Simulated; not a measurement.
# A thicker film of CaO (001) from five thinner ones

In a field along its normal an insulating film takes a dipole p. Written as a length, p/(ε₀AE), it should grow by 1 − 1/ε for each ångström added.

**Method.** Plane waves with PAW datasets (the program's set soft_2), PBEsol; rocksalt films relaxed at a bulk in-plane lattice constant near the measured one, then held in weak fields of both signs with a dipole correction (A is the cell's area, E the outer field).

| run | distance between the outer atoms (Å) | p/(ε₀AE) (Å) |
| --- | --- | --- |
| 3 units | 4.672 | 6.196 |
| 4 units | 7.047 | 7.959 |
| 5 units | 9.419 | 9.718 |
| 6 units | 11.792 | 11.479 |
| 8 units | 16.532 | 14.991 |
| 10 units | 21.282 | ? |

**Question.** What value belongs in the row marked “?”, and how far can the other rows tell?

A least-squares line through the 5 rows shown has slope 0.7416 and intercept 2.7324; no row lies more than 0.002 Å off it. That slope means ε = 1/(1 − 0.7416) = 3.87. At 21.282 it gives 0.7416 × 21.282 + 2.7324 = 18.515 Å, beyond the rows fitted. Rounding and scatter of the rows alone allow about ±0.003 Å there.

The run itself gives 18.510 Å: a miss of −0.005 Å, or 0.0 % of the value. The length is met to within 1 %, though ε is more sensitive than the length: the two thickest films give ε = 3.86.

Caveats: This is the electronic response alone. A unit is one step of the cut along the normal (a plane, a pair of planes or a cell), and the layers relax along it, away from their bulk spacing where the functional's lattice constant differs from the one held.

Measured cost of this study's runs, whether or not they are used above (PBEsol, CaO, k-mesh 8×8×1, cutoff 420 eV), all on 4 threads of Arm Neoverse V1, shared host:

| run | atoms | runs | wall time |
| --- | --- | --- | --- |
| relaxation of atoms | 6 | 3 | 10 to 12 s each |
| SCF | 6 | 3 | 3.7 to 4.8 s each |
| relaxation of atoms | 8 | 1 | 18 s |
| SCF | 8 | 3 | 5.7 to 6.8 s each |
| relaxation of atoms | 10 | 3 | 21 to 27 s each |
| SCF | 10 | 3 | 8.6 to 10 s each |
| relaxation of atoms | 12 | 1 | 37 s |
| SCF | 12 | 3 | 11 to 14 s each |
| relaxation of atoms | 16 | 3 | 52 to 54 s each |
| SCF | 16 | 3 | 20 to 24 s each |
| relaxation of atoms | 20 | 1 | 1.8 min |
| SCF and DOS | 20 | 1 | 34 s |
| SCF | 20 | 2 | 40 to 41 s each |
